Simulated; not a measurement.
**1T-ZrSSe monolayer in a perpendicular field**

Wanted: the out-of-plane response of the 1T-ZrSSe monolayer. A positive field points along +c.

Main program and level: unnamed code; plane-wave DFT, PBE-D3(BJ), built-in PAW.

## 1. Starting point

The cell holds 3 atoms: 1 Se, 1 Zr and 1 S. Cell: a = 3.740 Å, b = 3.740 Å, c = 37.602 Å, α = 90.0°, β = 90.0°, γ = 120.0°. Vacuum lies along c.

## 2. Relaxing the slab

The starting cell is a guess, so the in-plane lattice and the atoms are relaxed first, with the slab cut off from its images along the normal.

The input, input.yaml:

```yaml
crystal:
  lattice:
    - [3.74, 0.0, 0.0]
    - [-1.87, 3.2389350102, 0.0]
    - [0.0, 0.0, 37.6022577791]
  atoms:
    - { symbol: Se, position: [0.6666666667, 0.3333333333, 0.4560896343] }
    - { symbol: Zr, position: [0.0, 0.0, 0.5032857557] }
    - { symbol: S, position: [0.3333333333, 0.6666666667, 0.5439103657] }
  periodic: [true, true, false]
kpoints:
  mp_grid: { grid: [12, 12, 1] }
hamiltonian:
  xc: pbe
  dispersion: d3bj
scf:
  occupations: { method: fermi_dirac, width: 0.05 }
  convergence: { dr2_threshold: 1.0e-09 }
relax:
  f_tol: 0.004
  max_steps: 90
  cell: {}
output:
  write_potential: true
  write_density: true
  volumetric_format: npy
```

Launch:

```
$ dft run input.yaml --threads 2 --pin off --max-ram 3072MiB --backend cpu --events-out ev --progress --plain --runs-dir out
```

Numbers of over 12 decimals in the logs are rounded to 6 here.

The log of the run:

```text
Warning: relax.cell: scf.convergence.dr2_threshold = 1e-9 eV is looser than the 1.69539358454e-10 eV advised for a relaxation that steers and ends on the stress (1e-10 eV for each atom of the cell: 3, times the square of relax.cell.stress_2d_tol = 0.05 N/m over 13.3 Å (the atoms' height at the walk's start and 5 Å past either face), 3.759e-2 GPa, over a crystal's default 0.05). What an SCF threshold leaves in a stress goes as its square root, and in the free energy as the threshold itself, and one threshold admits the most on a small cell: [figures from the program's tests cut] Set scf.convergence.dr2_threshold to 1.69539358454e-10 eV or tighter. [rest of the remark cut]
Engine: dft, x86_64-unknown-linux-gnu
Pseudopotentials: kind: paw
Pseudopotential: Se, paw, valence charge 16, recommended cutoff 420 eV (normal), Se.paw
Pseudopotential: Zr, paw, valence charge 12, recommended cutoff 420 eV (normal), Zr.paw
Pseudopotential: S, paw, valence charge 6, recommended cutoff 420 eV (normal), S.paw
Functional definition: PBE
  parameter kappa = 0.804
  parameter beta = 0.066725
  exchange = pbe_x(kappa = kappa, mu = beta*pi^2/3)
  correlation = pbe_c(beta = beta)
Crystal: 3 atoms, lattice volume = 455.499 Å³
Basis set: ecut = 420 eV, 8957 PW (Γ), exchange–correlation on 50×50×512 points (8 copies of the dense FFT grid, shifted against one another)
Bands: 21, of which v1, the nominal top of the filled ones, is band 17 counted from 1 (16 counted from 0)
Symmetry: 6 space group operations
Space group: P3m1 (ITA 156), of the structure as read, at distance tolerance 7.7e-5 Å
k-points: 19 of 144 (time reversal used)
Non-local potential: Se, projectors of the file, l = 0: 2, l = 1: 2, l = 2: 3, l = 3: 1
Non-local potential: Zr, projectors of the file, l = 0: 3, l = 1: 2, l = 2: 2, l = 3: 2
Non-local potential: S, projectors of the file, l = 0: 2, l = 1: 2, l = 2: 2
PAW form: soft (Blöchl's): semilocal exchange-correlation on the pseudo side does not see the compensation charge
PAW one-centre angular grid: Se, 590 points (default); XC on 64 Gauss nodes
PAW one-centre angular grid: Zr, 590 points (default); XC on 64 Gauss nodes
PAW one-centre angular grid: S, 110 points (default); XC on 64 Gauss nodes
Initial density: superposition of atomic densities (neutral atoms: chi_scale 0, normalization atom), corrected by the library's trained network
Initial wavefunctions: pseudopotential atomic-orbital guess
Functional: x = pbe(κ = 0.804, μ = 0.219515), c = pbe(β = 0.066725)
SCF iter   1: F=—  HF=-10559.918706 eV  |F-HF|=—  |Δ(HF+E_count)|=         —  Δρ=9.20e-4  dr2=3.99e-2  ethr=1.77e-3  ⟨swp⟩=11.2  Hψ=2732  notcnv=0
preconditioner: auto → Resta (q_TF=auto, 1.770 Å⁻¹)  ε∞=1.9  [insulator: Δε(μ)=0.386 eV  Ē_g=7.173 eV  σ=0.050 eV  W_gap=0.95  n_scr=20 (ndim 8)  ℏωp=7.0 eV  f_vac=0.810  D(μ)=0.04/eV (n_scr^D=0)  ε∞_Penn≈1.9  vacuum switching on, ρ_ref=3.7e-3 e/Å³]
SCF iter   2: F=—  HF=-10559.928758 eV  |F-HF|=—  |Δ(HF+E_count)|=   1.01e-2  Δρ=1.73e-3  dr2=1.45e-1  ethr=1.17e-4  ⟨swp⟩=4.1  Hψ=923  notcnv=0
preconditioner: auto → LDOS  [insulator: Δε(μ)=0.272 eV  Ē_g=7.164 eV  σ=0.050 eV  W_gap=0.86  n_scr=20 (ndim 8)  ℏωp=7.0 eV  f_vac=0.810  D(μ)=0.11/eV (n_scr^D=2)  ε∞_Penn≈1.9  β→1.0]
SCF iter   3: F=—  HF=-10559.916946 eV  |F-HF|=—  |Δ(HF+E_count)|=   1.18e-2  Δρ=3.85e-4  dr2=2.01e-3  ethr=1.17e-4  ⟨swp⟩=2.9  Hψ=646  notcnv=0
SCF iter   4: F=—  HF=-10559.916440 eV  |F-HF|=—  |Δ(HF+E_count)|=   5.05e-4  Δρ=9.47e-5  dr2=7.46e-5  ethr=5.91e-6  ⟨swp⟩=3.1  Hψ=678  notcnv=0
SCF iter   5: F=—  HF=-10559.916466 eV  |F-HF|=—  |Δ(HF+E_count)|=   2.51e-5  Δρ=2.85e-5  dr2=1.38e-5  ethr=2.19e-7  ⟨swp⟩=3.1  Hψ=765  notcnv=0
SCF iter   6: F=—  HF=-10559.916465 eV  |F-HF|=—  |Δ(HF+E_count)|=   7.05e-7  Δρ=1.40e-5  dr2=2.94e-6  ethr=4.05e-8  ⟨swp⟩=3.0  Hψ=633  notcnv=0
SCF iter   7: F=—  HF=-10559.916549 eV  |F-HF|=—  |Δ(HF+E_count)|=   8.42e-5  Δρ=4.42e-6  dr2=1.94e-7  ethr=8.66e-9  ⟨swp⟩=2.9  Hψ=665  notcnv=0
SCF iter   8: F=—  HF=-10559.916549 eV  |F-HF|=—  |Δ(HF+E_count)|=   1.16e-7  Δρ=1.60e-6  dr2=2.51e-8  ethr=5.69e-10  ⟨swp⟩=2.8  Hψ=723  notcnv=0
SCF iter   9: F=—  HF=-10559.916549 eV  |F-HF|=—  |Δ(HF+E_count)|=   1.46e-8  Δρ=3.39e-7  dr2=1.32e-9  ethr=7.38e-11  ⟨swp⟩=2.8  Hψ=685  notcnv=0
SCF iter  10: F=-10559.916549 eV  HF=-10559.916549 eV  |F-HF|=1.34e-9  |Δ(HF+E_count)|=   1.88e-9  Δρ=7.31e-8  dr2=1.72e-11  ethr=2.94e-12  ⟨swp⟩=10.9  Hψ=2817  notcnv=0
SCF 1 converged in 10 iterations: F = -10559.916549 eV  dr2 = 1.72e-11
  greatest PAW one-centre occupation: 1.000 electrons in one spin orbital (limit 2), on the Se atom at site 0 (counted from 0), in its partial waves of l = 2
relax step   1: F+E_penalty+E_count = -10559.91654916 eV  Δ(F+E_penalty+E_count) = +0.000e0 eV  max|allowed force component| = 1.395e0 eV/Å  Δτ_max = 0.0000 Å  P = -3.663 N/m  Ω = 455.499 Å³  fix = [c, alpha, beta]  reactions: c +0.000 N/m  (10 SCF iters, accepted)
Crystal: 3 atoms, lattice volume = 451.346 Å³
Basis set: ecut = 420 eV, 8861 PW (Γ), exchange–correlation on 50×50×512 points (8 copies of the dense FFT grid, shifted against one another)
Initial density: handed on by an earlier stage of this run
Initial wavefunctions: those handed on with the density
iter 1 solved again at ethr=8.18e-4 eV; its pass at ethr=3.10e-3 eV (dr2=2.78e-1 eV) is discarded
SCF iter   1: F=—  HF=-10560.153658 eV  |F-HF|=—  |Δ(HF+E_count)|=         —  Δρ=4.24e-3  dr2=3.03e-1  ethr=8.18e-4  ⟨swp⟩=2.0  Hψ=3183  notcnv=0
eigensolver tolerance schedule calibrated: the retry pair's looser diagonalisation under-reported the residual by θ = 0.08 (0.14/decade); ethr = c·dr2/N_el runs at the constant in force after the calibration composes with the one it found (an armed cap, an earlier calibration), c = 4.9e-2
preconditioner: auto → Resta (q_TF=auto, 1.773 Å⁻¹)  ε∞=1.9  [insulator: Δε(μ)=0.758 eV  Ē_g=7.555 eV  σ=0.050 eV  W_gap=1.00  n_scr=20 (ndim 8)  ℏωp=7.0 eV  f_vac=0.820  D(μ)=0.00/eV (n_scr^D=0)  ε∞_Penn≈1.9  vacuum switching on, ρ_ref=4.1e-3 e/Å³]
SCF iter   2: F=—  HF=-10560.113997 eV  |F-HF|=—  |Δ(HF+E_count)|=   3.97e-2  Δρ=3.00e-3  dr2=1.09e-1  ethr=4.41e-4  ⟨swp⟩=4.3  Hψ=879  notcnv=0
SCF iter   3: F=—  HF=-10560.092486 eV  |F-HF|=—  |Δ(HF+E_count)|=   2.15e-2  Δρ=9.54e-4  dr2=5.09e-3  ethr=1.58e-4  ⟨swp⟩=3.2  Hψ=818  notcnv=0
SCF iter   4: F=—  HF=-10560.092938 eV  |F-HF|=—  |Δ(HF+E_count)|=   4.52e-4  Δρ=5.70e-4  dr2=1.08e-2  ethr=7.40e-6  ⟨swp⟩=3.4  Hψ=884  notcnv=0
[...]
SCF 2 converged in 10 iterations: F = -10560.091954 eV  dr2 = 1.88e-10
relax step   2: F+E_penalty+E_count = -10560.09195411 eV  Δ(F+E_penalty+E_count) = -1.754e-1 eV  max|allowed force component| = 6.562e-1 eV/Å  Δτ_max = 0.1950 Å  P = +0.994 N/m  Ω = 451.346 Å³  energy of the carried Pulay correction = +5.596e-5 eV  fix = [c, alpha, beta]  reactions: c +0.000 N/m  (10 SCF iters, accepted)
Crystal: 3 atoms, lattice volume = 449.448 Å³
Basis set: ecut = 420 eV, 8825 PW (Γ), exchange–correlation on 50×50×512 points (8 copies of the dense FFT grid, shifted against one another)
iter 1 solved again at ethr=9.34e-5 eV; its pass at ethr=3.10e-3 eV (dr2=3.18e-2 eV) is discarded
SCF iter   1: F=—  HF=-10560.134483 eV  |F-HF|=—  |Δ(HF+E_count)|=         —  Δρ=1.38e-3  dr2=2.92e-2  ethr=9.34e-5  ⟨swp⟩=2.1  Hψ=2919  notcnv=0
preconditioner: auto → Resta (q_TF=auto, 1.774 Å⁻¹)  ε∞=1.8  [insulator: Δε(μ)=0.702 eV  Ē_g=7.612 eV  σ=0.050 eV  W_gap=1.00  n_scr=20 (ndim 8)  ℏωp=7.0 eV  f_vac=0.814  D(μ)=0.00/eV (n_scr^D=0)  ε∞_Penn≈1.8  vacuum switching on, ρ_ref=4.2e-3 e/Å³]
SCF iter   2: F=—  HF=-10560.131524 eV  |F-HF|=—  |Δ(HF+E_count)|=   2.96e-3  Δρ=1.04e-3  dr2=1.47e-2  ethr=8.58e-5  ⟨swp⟩=3.1  Hψ=724  notcnv=0
SCF iter   3: F=—  HF=-10560.129039 eV  |F-HF|=—  |Δ(HF+E_count)|=   2.48e-3  Δρ=3.71e-4  dr2=1.09e-3  ethr=4.34e-5  ⟨swp⟩=2.6  Hψ=663  notcnv=0
SCF iter   4: F=—  HF=-10560.129036 eV  |F-HF|=—  |Δ(HF+E_count)|=   2.29e-6  Δρ=2.53e-4  dr2=2.24e-3  ethr=3.22e-6  ⟨swp⟩=3.2  Hψ=757  notcnv=0
SCF iter   5: F=—  HF=-10560.128831 eV  |F-HF|=—  |Δ(HF+E_count)|=   2.05e-4  Δρ=7.73e-5  dr2=7.19e-5  ethr=3.22e-6  ⟨swp⟩=2.7  Hψ=549  notcnv=0
SCF iter   6: F=—  HF=-10560.128806 eV  |F-HF|=—  |Δ(HF+E_count)|=   2.47e-5  Δρ=1.95e-5  dr2=4.76e-6  ethr=2.12e-7  ⟨swp⟩=3.1  Hψ=720  notcnv=0
SCF iter   7: F=—  HF=-10560.128807 eV  |F-HF|=—  |Δ(HF+E_count)|=   7.19e-7  Δρ=4.42e-6  dr2=1.57e-7  ethr=1.40e-8  ⟨swp⟩=3.2  Hψ=680  notcnv=0
SCF iter   8: F=—  HF=-10560.128891 eV  |F-HF|=—  |Δ(HF+E_count)|=   8.37e-5  Δρ=1.35e-6  dr2=2.06e-8  ethr=4.61e-10  ⟨swp⟩=3.4  Hψ=835  notcnv=0
SCF iter   9: F=-10560.128891 eV  HF=-10560.128891 eV  |F-HF|=2.33e-10  |Δ(HF+E_count)|=   2.87e-8  Δρ=2.62e-7  dr2=9.10e-10  ethr=2.94e-12  ⟨swp⟩=10.4  Hψ=3637  notcnv=0
SCF 3 converged in 9 iterations: F = -10560.128891 eV  dr2 = 9.10e-10
relax step   3: F+E_penalty+E_count = -10560.12889079 eV  Δ(F+E_penalty+E_count) = -3.694e-2 eV  max|allowed force component| = 5.608e-2 eV/Å  Δτ_max = 0.0669 Å  P = -0.439 N/m  Ω = 449.448 Å³  energy of the carried Pulay correction = +8.171e-5 eV  fix = [c, alpha, beta]  reactions: c -0.000 N/m  (9 SCF iters, accepted)
[...]
relax step   4: F+E_penalty+E_count = -10560.12999895 eV  Δ(F+E_penalty+E_count) = -1.108e-3 eV  max|allowed force component| = 1.641e-2 eV/Å  Δτ_max = 0.0007 Å  P = -0.121 N/m  Ω = 447.091 Å³  energy of the carried Pulay correction = +1.138e-4 eV  fix = [c, alpha, beta]  reactions: c -0.000 N/m  (8 SCF iters, accepted)
[...]
relax step   5: F+E_penalty+E_count = -10560.13012846 eV  Δ(F+E_penalty+E_count) = -1.295e-4 eV  max|allowed force component| = 3.387e-3 eV/Å  Δτ_max = 0.0019 Å  P = +0.002 N/m  Ω = 445.962 Å³  energy of the carried Pulay correction = +1.293e-4 eV  fix = [c, alpha, beta]  reactions: c +0.000 N/m  (8 SCF iters, accepted)
Initial wavefunctions: pseudopotential atomic-orbital guess (no wavefunctions were taken with the density)
iter 1 solved again at ethr=9.60e-8 eV; its pass at ethr=3.10e-3 eV (dr2=3.27e-5 eV) is discarded
SCF iter   1: F=—  HF=-10560.129906 eV  |F-HF|=—  |Δ(HF+E_count)|=         —  Δρ=7.49e-6  dr2=3.24e-8  ethr=9.60e-8  ⟨swp⟩=6.2  Hψ=4614  notcnv=0
preconditioner: auto → Resta (q_TF=auto, 1.777 Å⁻¹)  ε∞=1.9  [insulator: Δε(μ)=0.623 eV  Ē_g=7.598 eV  σ=0.050 eV  W_gap=1.00  n_scr=20 (ndim 8)  ℏωp=7.0 eV  f_vac=0.815  D(μ)=0.00/eV (n_scr^D=0)  ε∞_Penn≈1.9  vacuum switching on, ρ_ref=4.2e-3 e/Å³]
SCF iter   2: F=—  HF=-10560.129979 eV  |F-HF|=—  |Δ(HF+E_count)|=   7.31e-5  Δρ=3.80e-6  dr2=9.63e-9  ethr=9.53e-11  ⟨swp⟩=4.3  Hψ=1177  notcnv=0
SCF iter   3: F=—  HF=-10560.129979 eV  |F-HF|=—  |Δ(HF+E_count)|=   2.31e-8  Δρ=1.23e-6  dr2=1.59e-8  ethr=2.83e-11  ⟨swp⟩=2.8  Hψ=779  notcnv=0
SCF iter   4: F=—  HF=-10560.129979 eV  |F-HF|=—  |Δ(HF+E_count)|=  6.46e-10  Δρ=6.28e-7  dr2=3.20e-9  ethr=2.83e-11  ⟨swp⟩=2.7  Hψ=604  notcnv=0
SCF iter   5: F=-10560.129979 eV  HF=-10560.129979 eV  |F-HF|=4.37e-10  |Δ(HF+E_count)|=  1.44e-10  Δρ=2.97e-7  dr2=2.43e-10  ethr=2.94e-12  ⟨swp⟩=13.2  Hψ=3401  notcnv=0
SCF 6 converged in 5 iterations: F = -10560.129979 eV  dr2 = 2.43e-10
relax step   6: F+E_penalty+E_count = -10560.12997938 eV  Δ(F+E_penalty+E_count) = +1.491e-4 eV  max|allowed force component| = 3.380e-3 eV/Å  Δτ_max = 0.0000 Å  P = +0.003 N/m  Ω = 445.962 Å³  fix = [c, alpha, beta]  reactions: c +0.000 N/m  stress off target by 2.93e-3 N/m on what of the cell is left free  SCF on the basis re-selected at this cell (its energy is not comparable with the rows above)  (5 SCF iters)
basis re-selected at this cell: Δ(F+E_penalty+E_count) = +1.491e-4 eV, ΔP = +0.001 N/m vs the last step (what re-selecting the basis moved, of the pressure what is left beyond the Pulay correction that the steps carried, after the strain that the cell walked since its last selection, with what the two solves' SCF thresholds leave and, on support functions, any second-order correction that the steps lacked; it is no m [...]
SCF converged after 5 iterations
Free energy (F): -10560.129979 eV
Harris-Foulkes:  -10560.129979 eV  (|F-HF|=4.37e-10)
Internal energy: -10560.129910 eV  (E = F + TS)
E sigma→0 (E₀):  -10560.129945 eV
Entropy (-TS):   -0.000070 eV (-0.023 meV/atom)
Fermi energy:    -5.496072 eV
--- Per-component energies (eV) ---
  E_band       = -1003.195319
  E_kinetic    = 558.481085
  E_local      = -73426.507335  (includes V_loc(G=0)·N_el)
  E_nonlocal   = -489.716331
  E_hartree    = 36298.514879
  E_xc         = -363.959200
  E_vxc        = -377.676668  (∫ρ·V_xc dr)
  E_paw        = -5464.578987  (= ΣΔE_a)
  E_vpaw       = 135.195510  (= ΣTr[D̂ρ^β])
  E_aug_tail   = -0.000568  (compensation charges beyond the density's cutoff)
  E_ewald      = 32328.414673
  E_disp       = -0.778126  (pairwise vdW)
  E_smearing   = -0.000070  (= −TS)
  E_closure    = -0.000000  (closes the sum)
  Σ components = -10560.129979   (vs F -10560.129979, Δ=0.00e0)
--- Forces (eV/Å), atoms counted from 1 ---
  atom   1  Se     0.00000000     0.00000000     0.00093185
  atom   2  Zr     0.00000000    -0.00000000    -0.00338139
  atom   3  S      0.00000000    -0.00000000     0.00244613
  max |Σ_I F_I| component: 3.41e-6 eV/Å
--- 2D stress c σ (N/m, compression-positive) ---
        0.002933      -0.000000       0.000000
        0.000000       0.002933      -0.000000
        0.000000      -0.000000       0.000000
  P = ½ c Tr σ = 0.0029 N/m
--- Band table (eV; the first three rows and the last of 19) ---
  k-point 0: bands = [... 13 lower, -8.6470, -7.0192, -5.7826, -5.7826, -4.5415, -4.5415, -3.7988, -1.0678]
  k-point 1: bands = [... 13 lower, -8.6120, -6.8659, -6.3156, -6.0229, -4.4658, -4.2645, -3.6598, -1.4758]
  k-point 2: bands = [... 13 lower, -8.5300, -7.3739, -6.5720, -6.4121, -4.5653, -3.7829, -3.3765, -1.8749]
  k-point 18: bands = [... 13 lower, -9.1764, -8.0596, -7.8385, -7.7716, -3.7649, -3.3005, -3.0484, -1.1597]
  the weakly bound empty levels are not read free of the cell's end (no_gap_told)
--- Relaxed structure (5 steps of the walk, 5 accepted, 1 SCFs on fresh bases) ---
  F+E_penalty+E_count = -10560.12997938 eV   max|allowed force component| = 3.380e-3 eV/Å   (the final SCF, on the basis selected at the relaxed cell)
  cell:  # Å, volume = 445.9617 Å³
    - [3.700637, -2.9134406824479332e-18, 0]
    - [-1.850319, 3.204846, 0]
    - [0, 0, 37.6022577791]
  atoms:
    - { symbol: Se, position: [0.666667, 0.333333, 0.459454] }
    - { symbol: Zr, position: [0, 0, 0.503290] }
    - { symbol: S, position: [0.333333, 0.666667, 0.540542] }
```

The job ended after 41 s (2 threads of AMD EPYC 7R13 (Zen 3), shared host; peak memory 0.74 GiB; 80 s of CPU time).

The steps of the relaxation:

| step | energy less that of the first step (eV) | largest force component (eV/Å) | volume (Å³) |
| --- | --- | --- | --- |
| 1 | 0.0000 | 1.3952 | 455.50 |
| 2 | -0.1754 | 0.6562 | 451.35 |
| 3 | -0.2123 | 0.0561 | 449.45 |
| 4 | -0.2135 | 0.0164 | 447.09 |
| 5 | -0.2136 | 0.0034 | 445.96 |
| 6* | -0.2134 | 0.0034 | 445.96 |

Relaxation steps marked * repeat the geometry before them on a plane-wave basis chosen anew for their cell, so energy and pressure can jump there.

Forces are held to the 6 operations that the run works with; a distortion that breaks them can't arise in this run.

| cell as run | before | after | change |
| --- | --- | --- | --- |
| a (Å) | 3.740 | 3.701 | -1.1 % |
| b (Å) | 3.740 | 3.701 | -1.1 % |

The atoms that moved most (Å, along periodic axes as changes of fractional coordinates times the final cell, across vacuum about the mean position):

| atom | dx | dy | dz | length |
| --- | --- | --- | --- | --- |
| S3 | 0.000 | 0.000 | -0.127 | 0.127 |
| Se1 | 0.000 | 0.000 | 0.127 | 0.127 |

The relaxed structure:

```xyz
3
Lattice="3.7006 0.0000 0.0000 -1.8503 3.2048 0.0000 0.0000 0.0000 37.6023" Properties=species:S:1:pos:R:3
Se    1.8503    1.0683   17.2765
Zr    0.0000    0.0000   18.9248
S     0.0000    2.1366   20.3256
```

The lattice constant a goes from 3.740 to 3.701 Å.

(Part 1 of 2 ends here.)

[Logs are printed without paths, hosts, clocks, repeated set-up lines and the standing remarks that a program may print on its own settings, such as how far it seeks lower states.]

[Hosts, paths, dates, database ids (printed as entryN), source tags and the programs' standing remarks are cut or masked in the printed files.]

[Maps of the electrostatic potential energy from the program leave out the sawtooth potential of an applied field or a dipole correction, so their vacuum need not be flat; planar profiles and work functions include it.]
